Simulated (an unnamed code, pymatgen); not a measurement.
# Powder patterns of Na2Mo with pymatgen

Aim: the powder lines of Na2Mo, from the structure by a short script. The structure is made up (other elements in a known structure type) and was relaxed with DFT (PBE) in that symmetry; it need not be stable.

Library: pymatgen 2026.9.24; kinematic powder X-ray diffraction, neutral independent atoms without anomalous dispersion, Lorentz-polarisation factor of an unpolarised beam without monochromator. For the neutron runs: kinematic powder neutron diffraction, constant wavelength, bound coherent scattering lengths of natural elements, Lorentz factor 1/(sin² θ cos θ), nuclear scattering alone.

## Run 1: Cu Kα1 X-rays, λ = 1.54056 Å

File POSCAR:

```
sample
1.0
    7.1087049600     0.0000000000     0.0000000000
    0.0000000000     7.1087049600     0.0000000000
    0.0000000000     0.0000000000     7.1087049600
Mo Na
4 8
Direct
0.00000000 0.00000000 0.00000000
0.00000000 0.50000000 0.50000000
0.50000000 0.00000000 0.50000000
0.50000000 0.50000000 0.00000000
0.25000000 0.25000000 0.75000000
0.25000000 0.75000000 0.75000000
0.25000000 0.75000000 0.25000000
0.25000000 0.25000000 0.25000000
0.75000000 0.25000000 0.25000000
0.75000000 0.75000000 0.25000000
0.75000000 0.75000000 0.75000000
0.75000000 0.25000000 0.75000000
```

run.py:

```python
from pymatgen.analysis.diffraction.xrd import XRDCalculator
from pymatgen.core import Structure

s = Structure.from_file("POSCAR")
print(s.composition.formula, "|", len(s), "sites | density %.3f g/cm^3" % s.density)
calc = XRDCalculator(wavelength="CuKa1", debye_waller_factors={"Mo": 0.96, "Na": 1.51})
pat = calc.get_pattern(s, two_theta_range=(0, 90))
rows = sorted(zip(pat.y, pat.x, pat.d_hkls, pat.hkls), key=lambda r: -r[0])[:25]
print("the strongest lines\n     I   2theta       d  hkl")
for i, tt, d, hkls in rows:
    print("%6.1f %8.3f %7.4f  " % (i, tt, d) + " ".join("(" + " ".join(map(str, h["hkl"])) + ")x%d" % h["multiplicity"] for h in hkls))
```

```console
$ python run.py
```

```text
Na8 Mo4 | 12 sites | density 2.624 g/cm^3
the strongest lines
     I   2theta       d  hkl
 100.0   21.635  4.1042  (1 1 1)x8
  86.3   35.695  2.5133  (2 2 0)x12
  46.8   42.124  2.1434  (3 1 1)x24
  23.8   64.124  1.4511  (4 2 2)x24
  17.8   56.370  1.6308  (3 3 1)x24
  13.2   51.371  1.7772  (4 0 0)x6
  13.1   25.032  3.5544  (2 0 0)x6
  12.2   68.533  1.3681  (5 1 1)x24 (3 3 3)x8
  11.2   79.740  1.2016  (5 3 1)x48
   8.5   86.520  1.1240  (6 2 0)x24
   6.6   75.608  1.2567  (4 4 0)x12
   4.8   57.971  1.5896  (4 2 0)x24
   3.6   44.093  2.0521  (2 2 2)x8
   2.5   81.105  1.1848  (6 0 0)x6 (4 4 2)x24
```

Run time: 1.5 s on 4 threads of Arm Neoverse V2, with other jobs on the host, peak memory 0.2 GiB.

14 lines are printed; the strongest is 111 at 21.64° (d = 4.104 Å).

## Run 2: neutrons of λ = 1.225 Å

run.py:

```python
from pymatgen.analysis.diffraction.neutron import NDCalculator
from pymatgen.core import Structure

s = Structure.from_file("POSCAR")
print(s.composition.formula, "|", len(s), "sites | density %.3f g/cm^3" % s.density)
calc = NDCalculator(wavelength=1.225)
pat = calc.get_pattern(s, two_theta_range=(5, 90))
print("two_theta,d_spacing,intensity,reflections")
for tt, d, i, hkls in zip(pat.x, pat.d_hkls, pat.y, pat.hkls):
    if i < 2:
        continue
    print(f"{tt:.3f},{d:.4f},{i:.2f}," + " ".join("(" + " ".join(map(str, h["hkl"])) + ")x%d" % h["multiplicity"] for h in hkls))
```

```console
$ python run.py
```

```text
Na8 Mo4 | 12 sites | density 2.624 g/cm^3
two_theta,d_spacing,intensity,reflections
17.165,4.1042,40.26,(1 1 1)x8
28.210,2.5133,100.00,(2 2 0)x12
33.209,2.1434,33.99,(3 1 1)x24
40.321,1.7772,25.83,(4 0 0)x6
44.119,1.6308,20.35,(3 3 1)x24
49.935,1.4511,71.32,(4 2 2)x24
53.194,1.3681,19.79,(5 1 1)x24 (3 3 3)x8
58.340,1.2567,27.77,(4 4 0)x12
61.293,1.2016,23.80,(5 3 1)x48
66.041,1.1240,46.27,(6 2 0)x24
68.805,1.0841,10.10,(5 3 3)x24
73.303,1.0261,13.43,(4 4 4)x8
75.950,0.9954,17.82,(7 1 1)x24 (5 5 1)x24
80.298,0.9499,72.50,(6 4 2)x48
82.878,0.9255,24.30,(7 3 1)x48 (5 5 3)x24
87.149,0.8886,8.37,(8 0 0)x6
89.702,0.8685,7.54,(7 3 3)x24
```

It took 1.2 s on 4 threads of Arm Neoverse V2 (shared host), peak memory 0.2 GiB.

17 lines are printed; the strongest is 220 at 28.21° (d = 2.513 Å).

**Reading.** The cell of run 1 is cubic, Fm-3m. All indices obey h, k, l all odd or all even, so the lattice is face-centred (F). The space group sets no further condition on zones or rows. Absences alone leave F23, Fm-3, F432, F-43m and Fm-3m; intensities must choose among them.

[Logs are printed without paths, hosts, clocks, repeated set-up lines and the standing remarks that a program may print on its own settings, such as how far it seeks lower states.]

[A formula made up here can match a known compound.]
